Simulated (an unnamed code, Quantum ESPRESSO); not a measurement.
# Gate doping of W2CO2 MXene, 1 layer, part 3 of 8

How rigid are the bands of W2CO2 MXene, 1 layer under field-effect doping?

Quantum ESPRESSO 7.5; plane-wave DFT, PBE, GBRV ultrasoft pseudopotentials; geometry by the unnamed code with PAW datasets.

So far. Step 3 (Ground state: neutral sheet, no gate): By band count these two levels touch or overlap: there is no gap, and they are no band edges. Step 3 (Ground state: neutral sheet, no gate): The run needed 19 iterations to bring the estimated error under 1e-07 Ry.

## 6. Band structure: neutral sheet, no gate

A bands run reads the converged density and follows the path given under K_POINTS.

The input, g0.bands.in:

```
&control
  prefix = 'g0.bands'
  outdir = './out'
  pseudo_dir = './pseudo'
  calculation = 'bands'
  tefield = .true.
  dipfield = .true.
/
&system
  ibrav = 0
  nat = 5
  ntyp = 3
  ecutwfc = 40
  ecutrho = 200
  occupations = 'smearing'
  smearing = 'fd'
  degauss = 0.004
  edir = 3
  emaxpos = 0.205356
  eopreg = 0.01
  eamp = 0.0
  nbnd = 28
/
&electrons
  conv_thr = 1e-07
  mixing_beta = 0.4
  electron_maxstep = 120
  mixing_mode = 'local-TF'
/
ATOMIC_SPECIES
  O   15.9990  o_pbe_v1.2.uspp.F.UPF
  W   183.8400  w_pbe_v1.2.uspp.F.UPF
  C   12.0110  c_pbe_v1.2.uspp.F.UPF
CELL_PARAMETERS angstrom
  3.11243113702313 0.00000000000000 -0.00000000000000
  -1.55621556851156 2.69544443219171 -0.00000000000000
  -0.00000000000000 -0.00000000000000 26.68439158190000
ATOMIC_POSITIONS crystal
  O   0.333333333333 0.666666666667 0.416100378644
  W   0.666666666667 0.333333333333 0.458617459418
  C   -0.000000000000 -0.000000000000 0.499999998077
  W   0.333333333333 0.666666666667 0.541382544234
  O   0.666666666667 0.333333333333 0.583899619627
K_POINTS crystal_b
4
  0.0000000000 0.0000000000 0.0000000000 14
  0.5000000000 0.0000000000 0.0000000000 14
  0.3333333333 0.3333333333 0.0000000000 14
  0.0000000000 0.0000000000 0.0000000000 1
```

The run is started by

```
$ cp -r out/g0.save out/g0.bands.save
$ cp out/g0.xml out/g0.bands.xml
$ OMP_NUM_THREADS=1 mpirun -n 4 pw.x -nk 4 -in g0.bands.in > g0.bands.out
```

Output:

```text
[banner, memory and clock lines left out]
Program PWSCF v.7.5 starts

          URL

     Presently no symmetry can be used with electric field

     Atomic positions and unit cell read from directory:
     ./out/g0.bands.save/

     G-vector sticks info

     bravais-lattice index     =            0
     lattice parameter (alat)  =       5.8816  a.u.
     unit-cell volume          =    1510.7202 (a.u.)^3
     number of atoms/cell      =            5
     number of atomic types    =            3
     number of electrons       =        44.00
     number of Kohn-Sham states=           28
     kinetic-energy cutoff     =      40.0000  Ry
     charge density cutoff     =     200.0000  Ry
     Exchange-correlation= SLA  PW   PBE  PBE
                           (   1   4   3   4   0   0   0)

     celldm(1)=   5.881642  celldm(2)=   0.000000  celldm(3)=   0.000000
     celldm(4)=   0.000000  celldm(5)=   0.000000  celldm(6)=   0.000000

     crystal axes: (cart. coord. in units of alat)
               a(1) = (   1.000000   0.000000  -0.000000 )
               a(2) = (  -0.500000   0.866025  -0.000000 )
               a(3) = (  -0.000000  -0.000000   8.573488 )

     reciprocal axes: (cart. coord. in units 2 pi/alat)
               b(1) = (  1.000000  0.577350  0.000000 )
               b(2) = (  0.000000  1.154701  0.000000 )
               b(3) = (  0.000000  0.000000  0.116639 )

     PseudoPot. # 1 for O  read from file:
     ./pseudo/o_pbe_v1.2.uspp.F.UPF
     Pseudo is Ultrasoft + core correction, Zval =  6.0
     Generated by new atomic code, or converted to UPF format
     Using radial grid of  737 points,  5 beta functions with:
                l(1) =   0
                l(2) =   0
                l(3) =   1
                l(4) =   1
                l(5) =   2
     Q(r) pseudized with  8 coefficients,  rinner =    0.900   0.900   0.900
                                                       0.900   0.900

     PseudoPot. # 2 for W  read from file:
     ./pseudo/w_pbe_v1.2.uspp.F.UPF
     Pseudo is Ultrasoft + core correction, Zval = 14.0
     Generated by new atomic code, or converted to UPF format
     Using radial grid of  923 points,  8 beta functions with:
                l(1) =   0
                l(2) =   0
                l(3) =   0
                l(4) =   1
                l(5) =   1
                l(6) =   2
                l(7) =   2
                l(8) =   3
     Q(r) pseudized with  6 coefficients,  rinner =    1.350   1.350   1.350
                                                       1.350   1.350   1.350
                                                       1.350

     PseudoPot. # 3 for C  read from file:
     ./pseudo/c_pbe_v1.2.uspp.F.UPF
     Pseudo is Ultrasoft + core correction, Zval =  4.0
     Generated by new atomic code, or converted to UPF format
     Using radial grid of  721 points,  4 beta functions with:
                l(1) =   0
                l(2) =   0
                l(3) =   1
                l(4) =   1
     Q(r) pseudized with  8 coefficients,  rinner =    1.100   1.100   1.100

     atomic species   valence    mass     pseudopotential
     O                 6.00    15.99900     O ( 1.00)
     W                14.00   183.84000     W ( 1.00)
     C                 4.00    12.01100     C ( 1.00)

     No symmetry found

   Cartesian axes

     site n.     atom                  positions (alat units)
         1        O      tau(   1) = (  -0.0000000   0.5773503   3.5674317  )
         2        W      tau(   2) = (   0.5000000   0.2886751   3.9319514  )
         3        C      tau(   3) = (   0.0000000  -0.0000000   4.2867441  )
         4        W      tau(   4) = (  -0.0000000   0.5773503   4.6415368  )
         5        O      tau(   5) = (   0.5000000   0.2886751   5.0060565  )

     number of k points=    43  Fermi-Dirac smearing, width (Ry)=  0.0040
                       cart. coord. in units 2pi/alat
        k(    1) = (   0.0000000   0.0000000   0.0000000), wk =   0.0465116
        k(    2) = (   0.0357143   0.0206197   0.0000000), wk =   0.0465116
        k(    3) = (   0.0714286   0.0412393   0.0000000), wk =   0.0465116
        k(    4) = (   0.1071429   0.0618590   0.0000000), wk =   0.0465116
        k(    5) = (   0.1428571   0.0824786   0.0000000), wk =   0.0465116
        k(    6) = (   0.1785714   0.1030983   0.0000000), wk =   0.0465116
        k(    7) = (   0.2142857   0.1237179   0.0000000), wk =   0.0465116
        k(    8) = (   0.2500000   0.1443376   0.0000000), wk =   0.0465116
        k(    9) = (   0.2857143   0.1649572   0.0000000), wk =   0.0465116
        k(   10) = (   0.3214286   0.1855769   0.0000000), wk =   0.0465116
        k(   11) = (   0.3571429   0.2061965   0.0000000), wk =   0.0465116
        k(   12) = (   0.3928571   0.2268162   0.0000000), wk =   0.0465116
        k(   13) = (   0.4285714   0.2474358   0.0000000), wk =   0.0465116
        k(   14) = (   0.4642857   0.2680555   0.0000000), wk =   0.0465116
        k(   15) = (   0.5000000   0.2886751   0.0000000), wk =   0.0465116
        k(   16) = (   0.4880952   0.3092948   0.0000000), wk =   0.0465116
        k(   17) = (   0.4761905   0.3299144   0.0000000), wk =   0.0465116
        k(   18) = (   0.4642857   0.3505341   0.0000000), wk =   0.0465116
        k(   19) = (   0.4523810   0.3711537   0.0000000), wk =   0.0465116
        k(   20) = (   0.4404762   0.3917734   0.0000000), wk =   0.0465116
        k(   21) = (   0.4285714   0.4123930   0.0000000), wk =   0.0465116
        k(   22) = (   0.4166667   0.4330127   0.0000000), wk =   0.0465116
        k(   23) = (   0.4047619   0.4536324   0.0000000), wk =   0.0465116
        k(   24) = (   0.3928571   0.4742520   0.0000000), wk =   0.0465116
        k(   25) = (   0.3809524   0.4948717   0.0000000), wk =   0.0465116
        k(   26) = (   0.3690476   0.5154913   0.0000000), wk =   0.0465116
        k(   27) = (   0.3571429   0.5361110   0.0000000), wk =   0.0465116
        k(   28) = (   0.3452381   0.5567306   0.0000000), wk =   0.0465116
        k(   29) = (   0.3333333   0.5773503   0.0000000), wk =   0.0465116
        k(   30) = (   0.3095238   0.5361110   0.0000000), wk =   0.0465116
        k(   31) = (   0.2857143   0.4948717   0.0000000), wk =   0.0465116
        k(   32) = (   0.2619048   0.4536324   0.0000000), wk =   0.0465116
        k(   33) = (   0.2380952   0.4123930   0.0000000), wk =   0.0465116
        k(   34) = (   0.2142857   0.3711537   0.0000000), wk =   0.0465116
        k(   35) = (   0.1904762   0.3299144   0.0000000), wk =   0.0465116
        k(   36) = (   0.1666667   0.2886751   0.0000000), wk =   0.0465116
[...]
-19.4104 -19.3614 -13.3397  -9.4083  -7.3582  -6.8853  -6.3696  -5.8112
    -5.7595  -5.2913  -4.5122  -3.6966  -2.6006   0.0817   0.2114   1.4143
     1.4724   1.5571   3.0213   4.9740

          k = 0.4405 0.3918 0.0000 (  6496 PWs)   bands (ev):

   -76.0037 -75.9870 -40.6379 -40.5580 -40.3167 -40.2008 -40.0956 -40.0559
   -19.4000 -19.3556 -13.3435  -9.3169  -7.3927  -6.8407  -6.3944  -5.8265
    -5.7596  -5.2676  -4.6741  -3.7616  -2.4499   0.0027   0.1331   1.4290
     1.4978   1.6357   3.0338   5.0063

          k = 0.4286 0.4124 0.0000 (  6494 PWs)   bands (ev):

   -76.0028 -75.9873 -40.6283 -40.5520 -40.3363 -40.2013 -40.1042 -40.0558
   -19.3884 -19.3492 -13.3468  -9.2082  -7.4247  -6.8118  -6.4302  -5.8807
    -5.6933  -5.2491  -4.8285  -3.8445  -2.2949  -0.0836   0.0359   1.4413
     1.5226   1.7344   3.0599   5.0232

          k = 0.4167 0.4330 0.0000 (  6482 PWs)   bands (ev):

   -76.0018 -75.9876 -40.6172 -40.5455 -40.3574 -40.2037 -40.1110 -40.0564
   -19.3763 -19.3427 -13.3494  -9.0844  -7.4585  -6.7998  -6.4769  -5.9193
    -5.6133  -5.2347  -4.9660  -3.9447  -2.1372  -0.1754  -0.0772   1.4518
     1.5458   1.8449   3.1059   5.0143

          k = 0.4048 0.4536 0.0000 (  6478 PWs)   bands (ev):

   -76.0007 -75.9881 -40.6048 -40.5387 -40.3798 -40.2086 -40.1153 -40.0580
   -19.3642 -19.3363 -13.3506  -8.9479  -7.5001  -6.8032  -6.5310  -5.9429
    -5.5229  -5.2238  -5.0780  -4.0597  -1.9773  -0.2720  -0.2016   1.4616
     1.5660   1.9562   3.1781   4.9719

          k = 0.3929 0.4743 0.0000 (  6496 PWs)   bands (ev):

   -75.9995 -75.9886 -40.5911 -40.5322 -40.4029 -40.2162 -40.1165 -40.0609
   -19.3526 -19.3304 -13.3504  -8.8020  -7.5555  -6.8169  -6.5873  -5.9542
    -5.4292  -5.2168  -5.1559  -4.1864  -1.8147  -0.3732  -0.3319   1.4723
     1.5820   2.0570   3.2816   4.8933

          k = 0.3810 0.4949 0.0000 (  6504 PWs)   bands (ev):

   -75.9983 -75.9892 -40.5766 -40.5261 -40.4257 -40.2251 -40.1146 -40.0647
   -19.3421 -19.3253 -13.3487  -8.6502  -7.6296  -6.8347  -6.6402  -5.9560
    -5.3518  -5.2145  -5.1821  -4.3204  -1.6484  -0.4788  -0.4628   1.4852
     1.5925   2.1389   3.4181   4.7822

          k = 0.3690 0.5155 0.0000 (  6510 PWs)   bands (ev):

   -75.9970 -75.9900 -40.5609 -40.5210 -40.4480 -40.2340 -40.1104 -40.0697
   -19.3332 -19.3214 -13.3458  -8.4969  -7.7234  -6.8508  -6.6851  -5.9510
    -5.3215  -5.2186  -5.1308  -4.4567  -1.4773  -0.5888  -0.5884   1.5011
     1.5964   2.1990   3.5826   4.6456

          k = 0.3571 0.5361 0.0000 (  6508 PWs)   bands (ev):

   -75.9957 -75.9909 -40.5444 -40.5173 -40.4693 -40.2414 -40.1046 -40.0756
   -19.3261 -19.3188 -13.3422  -8.3470  -7.8339  -6.8624  -6.7186  -5.9420
    -5.3123  -5.2307  -5.0353  -4.5897  -1.3007  -0.7039  -0.7023   1.5201
     1.5931   2.2381   3.7658   4.4905

          k = 0.3452 0.5567 0.0000 (  6492 PWs)   bands (ev):

   -75.9945 -75.9918 -40.5274 -40.5151 -40.4889 -40.2462 -40.0976 -40.0823
   -19.3211 -19.3177 -13.3391  -8.2055  -7.9543  -6.8688  -6.7387  -5.9323
    -5.2978  -5.2509  -4.9300  -4.7139  -1.1196  -0.8169  -0.8046   1.5413
     1.5820   2.2596   3.9565   4.3221

          k = 0.3333 0.5774 0.0000 (  6468 PWs)   bands (ev):

   -75.9936 -75.9926 -40.5148 -40.5144 -40.5019 -40.2479 -40.0899 -40.0896
   -19.3188 -19.3180 -13.3377  -8.0768  -8.0768  -6.8707  -6.7450  -5.9275
    -5.2758  -5.2758  -4.8250  -4.8249  -0.9780  -0.8876  -0.8872   1.5633
     1.5637   2.2662   4.1436   4.1441

          k = 0.3095 0.5361 0.0000 (  6488 PWs)   bands (ev):

   -75.9960 -75.9907 -40.5394 -40.5182 -40.4715 -40.2412 -40.1068 -40.0735
   -19.3250 -19.3202 -13.3467  -8.2983  -7.8693  -6.8644  -6.7281  -5.9613
    -5.3055  -5.2244  -4.9971  -4.6290  -1.1856  -0.9957  -0.5240   1.5094
     1.6038   2.2436   3.7653   4.4756

          k = 0.2857 0.4949 0.0000 (  6500 PWs)   bands (ev):

   -75.9994 -75.9887 -40.5589 -40.5227 -40.4362 -40.2229 -40.1249 -40.0570
   -19.3387 -19.3315 -13.3825  -8.4495  -7.7266  -6.8470  -6.7170  -6.0651
    -5.3197  -5.1868  -5.0439  -4.4651  -1.4095  -1.0431  -0.1338   1.4528
     1.6285   2.1829   3.3661   4.7223

          k = 0.2619 0.4536 0.0000 (  6472 PWs)   bands (ev):

   -76.0035 -75.9871 -40.5675 -40.5220 -40.4025 -40.1970 -40.1415 -40.0412
   -19.3594 -19.3525 -13.4542  -8.5016  -7.6328  -6.8192  -6.7642  -6.2000
    -5.3896  -5.1763  -4.8968  -4.3481  -1.6063  -1.0741   0.2118   1.4276
     1.6278   2.0914   2.9584   4.8784

          k = 0.2381 0.4124 0.0000 (  6476 PWs)   bands (ev):

   -76.0082 -75.9860 -40.5663 -40.5126 -40.3724 -40.1678 -40.1543 -40.0272
   -19.3868 -19.3835 -13.5606  -8.4490  -7.5869  -6.8474  -6.7801  -6.3698
    -5.4229  -5.1881  -4.6618  -4.2912  -1.7699  -1.1334   0.4679   1.4555
     1.5881   1.9755   2.5642   4.8625

          k = 0.2143 0.3712 0.0000 (  6476 PWs)   bands (ev):

   -76.0133 -75.9854 -40.5581 -40.4924 -40.3462 -40.1600 -40.1377 -40.0153
   -19.4261 -19.4206 -13.6896  -8.3092  -7.6164  -6.8914  -6.7247  -6.5752
    -5.4062  -5.2074  -4.3901  -4.2984  -1.9069  -1.2308   0.6104   1.4763
     1.5182   1.8460   2.2341   4.4551

          k = 0.1905 0.3299 0.0000 (  6474 PWs)   bands (ev):

   -76.0188 -75.9854 -40.5481 -40.4608 -40.3211 -40.1569 -40.1088 -40.0059
   -19.4815 -19.4606 -13.8230  -8.1227  -7.7375  -6.8838  -6.7596  -6.6370
    -5.3667  -5.2189  -4.3604  -4.0948  -2.0312  -1.3456   0.6370   1.2523
     1.5433   1.7411   2.0391   3.8777

          k = 0.1667 0.2887 0.0000 (  6454 PWs)   bands (ev):

   -76.0244 -75.9859 -40.5426 -40.4194 -40.2917 -40.1459 -40.0827 -39.9987
   -19.5508 -19.5061 -13.9428  -7.9475  -7.9264  -6.9976  -6.7526  -6.4856
    -5.2971  -5.2142  -4.4601  -3.7865  -2.1496  -1.4577   0.5216   1.0035
     1.4407   1.7214   1.9626   3.2681

          k = 0.1429 0.2474 0.0000 (  6432 PWs)   bands (ev):

   -76.0299 -75.9866 -40.5449 -40.3701 -40.2550 -40.1298 -40.0604 -39.9940
   -19.6327 -19.5558 -14.0361  -8.1514  -7.8333  -7.1494  -6.6676  -6.2505
    -5.1853  -5.1607  -4.5831  -3.4867  -2.2502  -1.5652   0.2317   0.8631
     1.2748   1.7143   1.9380   2.6802

          k = 0.1190 0.2062 0.0000 (  6424 PWs)   bands (ev):

   -76.0351 -75.9876 -40.5539 -40.3163 -40.2136 -40.1105 -40.0428 -39.9919
   -19.7234 -19.6077 -14.0977  -8.3852  -7.7864  -7.2972  -6.5598  -5.9824
    -5.0931  -4.9328  -4.7242  -3.2305  -2.3107  -1.6808  -0.1294   0.7805
     1.0849   1.6889   1.9287   2.1637

          k = 0.0952 0.1650 0.0000 (  6402 PWs)   bands (ev):

   -76.0398 -75.9887 -40.5665 -40.2609 -40.1743 -40.0877 -40.0299 -39.9927
   -19.8160 -19.6585 -14.1292  -8.6055  -7.7793  -7.4446  -6.4152  -5.8077
    -4.8981  -4.8299  -4.6195  -3.0606  -2.3239  -1.8234  -0.4784   0.7003
     0.8771   1.6654   1.7639   1.9173

          k = 0.0714 0.1237 0.0000 (  6376 PWs)   bands (ev):

   -76.0436 -75.9897 -40.5789 -40.2084 -40.1446 -40.0618 -40.0207 -39.9965
   -19.9017 -19.7044 -14.1381  -8.7944  -7.7841  -7.5807  -6.2343  -5.7660
    -5.0559  -4.4238  -4.2441  -3.0069  -2.3254  -2.0137  -0.7712   0.6108
     0.6779   1.4865   1.6760   1.8961

          k = 0.0476 0.0825 0.0000 (  6380 PWs)   bands (ev):

   -76.0466 -75.9906 -40.5894 -40.1620 -40.1261 -40.0365 -40.0156 -40.0043
   -19.9713 -19.7410 -14.1342  -8.9388  -7.7867  -7.6898  -6.0421  -5.7850
    -5.2074  -3.9346  -3.8332  -3.0569  -2.3961  -2.2674  -0.9654   0.5200
     0.5294   1.3057   1.7290   1.8666

          k = 0.0238 0.0412 0.0000 (  6379 PWs)   bands (ev):

   -76.0484 -75.9911 -40.5962 -40.1274 -40.1164 -40.0180 -40.0155 -40.0115
   -20.0166 -19.7648 -14.1272  -9.0292  -7.7852  -7.7598  -5.8867  -5.8131
    -5.3127  -3.4480  -3.4169  -3.1452  -2.6039  -2.5820  -1.0458   0.4463
     0.4483   1.1994   1.7970   1.8397

          k = 0.0000 0.0000 0.0000 (  6383 PWs)   bands (ev):

   -76.0490 -75.9913 -40.5988 -40.1134 -40.1134 -40.0204 -40.0113 -40.0113
   -20.0323 -19.7730 -14.1240  -9.0600  -7.7838  -7.7838  -5.8253  -5.8253
    -5.3502  -3.1931  -3.1054  -3.1054  -2.8537  -2.8537  -1.0606   0.4203
     0.4203   1.1636   1.8287   1.8287

     XML data file, pseudopotentials, collected wavefunctions

[key lines of the parts left out:]
Dipole field         -0.0000 Ry au,
```

Read from the output:

| Property | Result |
| --- | --- |
| valence top, on the run's zero | 0.2509 eV |
| conduction bottom, on the run's zero | -1.061 eV |

Band numbers count within the set of bands kept for display. Electronic bands along the path, in eV, zero at the Fermi level; # counts the bands kept:

```
  point     #8     #9    #10    #11    #12   #13   #14   #15
      Γ  -2.86  -2.86  -2.61  -2.61  -0.82  0.67  0.67  1.41
halfway  -4.27  -3.36  -2.46  -0.78   0.23  1.02  1.68  1.98
      M  -3.83  -3.35  -2.75   0.50   0.58  1.61  1.65  1.70
halfway  -4.72  -3.70  -1.89   0.07   0.17  1.70  1.79  2.09
      K  -4.58  -4.58  -0.73  -0.64  -0.64  1.81  1.81  2.51
halfway  -4.21  -3.54  -1.90  -1.21   0.77  1.25  1.69  1.97
      Γ  -2.86  -2.86  -2.61  -2.61  -0.82  0.67  0.67  1.41
```

By band count these two levels touch or overlap: there is no gap, and they are no band edges.

(Part 3 of 8 ends here.)

[Logs are printed without paths, hosts, clocks, repeated set-up lines and the standing remarks that a program may print on its own settings, such as how far it seeks lower states.]

[Hosts, paths, dates, database ids (printed as entryN), source tags and the programs' standing remarks are cut or masked in the printed files.]

[Maps of the electrostatic potential energy from the unnamed code leave out the sawtooth potential of an applied field or a dipole correction, so their vacuum need not be flat; planar profiles and work functions include it.]
